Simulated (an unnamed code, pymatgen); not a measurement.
# What cell gives these lines?

Radiation: neutrons of λ = 2.41 Å. One phase. Its formula is Bi3Pt3.6. Its calculated density is 13.91 g/cm³.

Simulated with pymatgen: kinematic powder neutron diffraction, constant wavelength, bound coherent scattering lengths of natural elements, Lorentz factor 1/(sin² θ cos θ), nuclear scattering alone; isotropic B of 0.21 Å² (Bi) and 0.28 Å² (Pt). In this Laue class inequivalent planes fall at the same angle; a line is named by one strong member, which may differ between radiations. Listed are lines of intensity 0.1 or more between 10° and 120°.

| 2θ (°) | I |
| --- | --- |
| 38.236 | 0.1 |
| 40.174 | 0.2 |
| 40.874 | 0.1 |
| 43.584 | 1.9 |
| 50.434 | 100.0 |
| 53.328 | 0.5 |
| 59.875 | 0.9 |
| 63.496 | 4.5 |
| 66.167 | 0.2 |
| 71.389 | 0.2 |
| 72.529 | 59.4 |
| 75.663 | 48.9 |
| 81.844 | 2.5 |
| 84.911 | 0.3 |
| 85.084 | 0.2 |
| 88.591 | 0.7 |
| 89.925 | 1.7 |
| 93.601 | 43.8 |
| 95.885 | 0.2 |
| 99.673 | 10.5 |
| 101.413 | 0.5 |
| 104.685 | 2.7 |
| 107.019 | 0.6 |
| 107.200 | 0.8 |
| 112.373 | 0.2 |
| 116.882 | 37.1 |

Find the lattice, the cell and the symmetry.

A cell with hexagonal axes accounts for every line: 1/d² = 4(h² + hk + k²)/(3a²) + l²/c². Least squares over the listed lines gives 4/(3a²) = 0.080321 and 1/c² = 0.000912 Å⁻².

| 2θ (°) | 1/d² obs | hkl | 1/d² calc |
| --- | --- | --- | --- |
| 38.236 | 0.07387 | 009 | 0.07387 |
| 40.174 | 0.08124 | 101 | 0.08123 |
| 40.874 | 0.08397 | 012 | 0.08397 |
| 43.584 | 0.09491 | 104 | 0.09491 |
| 50.434 | 0.12501 | 107 | 0.12501 |
| 53.328 | 0.13869 | 018 | 0.13869 |
| 59.875 | 0.17152 | 1 0 10 | 0.17152 |
| 63.496 | 0.19068 | 0 1 11 | 0.19068 |
| 66.167 | 0.20521 | 0 0 15 | 0.20521 |
| 71.389 | 0.23445 | 1 0 13 | 0.23445 |
| 72.529 | 0.24097 | 110 | 0.24096 |
| 75.663 | 0.25908 | 0 1 14 | 0.25908 |
| 81.844 | 0.29549 | 0 0 18 | 0.29550 |
| 84.911 | 0.31380 | 1 0 16 | 0.31380 |
| 85.084 | 0.31484 | 119 | 0.31484 |
| 88.591 | 0.33588 | 024 | 0.33588 |
| 89.925 | 0.34390 | 0 1 17 | 0.34390 |
| 93.601 | 0.36597 | 027 | 0.36597 |
| 95.885 | 0.37965 | 208 | 0.37966 |
| 99.673 | 0.40221 | 0 0 21 | 0.40220 |
| 101.413 | 0.41249 | 0 2 10 | 0.41249 |
| 104.685 | 0.43164 | 2 0 11 | 0.43164 |
| 107.019 | 0.44513 | 0 1 20 | 0.44513 |
| 107.200 | 0.44617 | 1 1 15 | 0.44617 |
| 112.373 | 0.47542 | 0 2 13 | 0.47542 |
| 116.882 | 0.50004 | 2 0 14 | 0.50004 |

Cell: a = 4.0743 Å, c = 33.1128 Å; volume 476.0 Å³.

All indices obey -h+k+l=3n, so the lattice is rhombohedrally centred (R). The space group sets no further condition on zones or rows. Absences alone leave R3, R-3, R32, R3m and R-3m; intensities must choose among them.

Z = ρV/(1.6605 M) = 13.91 × 476.0/(1.6605 × 1329.24) = 3.00, so Z = 3.

The structure behind the pattern is Bi3Pt3.6 in R-3m (no. 166):

| site | atom | x | y | z | occupancy |
| --- | --- | --- | --- | --- | --- |
| 6c | Bi | 2/3 | 1/3 | 0.7675 | 1 |
| 3a | Bi | 0 | 0 | 0 | 1 |
| 6c | Pt | 1/3 | 2/3 | 0.9500 | 1 |
| 6c | Pt | 1/3 | 2/3 | 0.8148 | 0.8 |

A made-up structure: cell and coordinates come from a PBE relaxation of a made-up starting structure. For this simulation it was changed by hand, without relaxation: 0.2 of the Pt site 4 is left empty.

Measured cost of the runs behind these results (Bi3Pt4), all on 4 threads of AMD EPYC 7B13 (Zen 3), shared host:

| program | run | level | atoms | k-mesh | cutoff | wall time |
| --- | --- | --- | --- | --- | --- | --- |
| pymatgen | neutron powder pattern | – | – | – | – | 1.6 s |
| unnamed code | cell relaxation | PBE | 7 | 8×8×8 | 420 eV | 47 s |

[A formula made up here can match a known compound.]
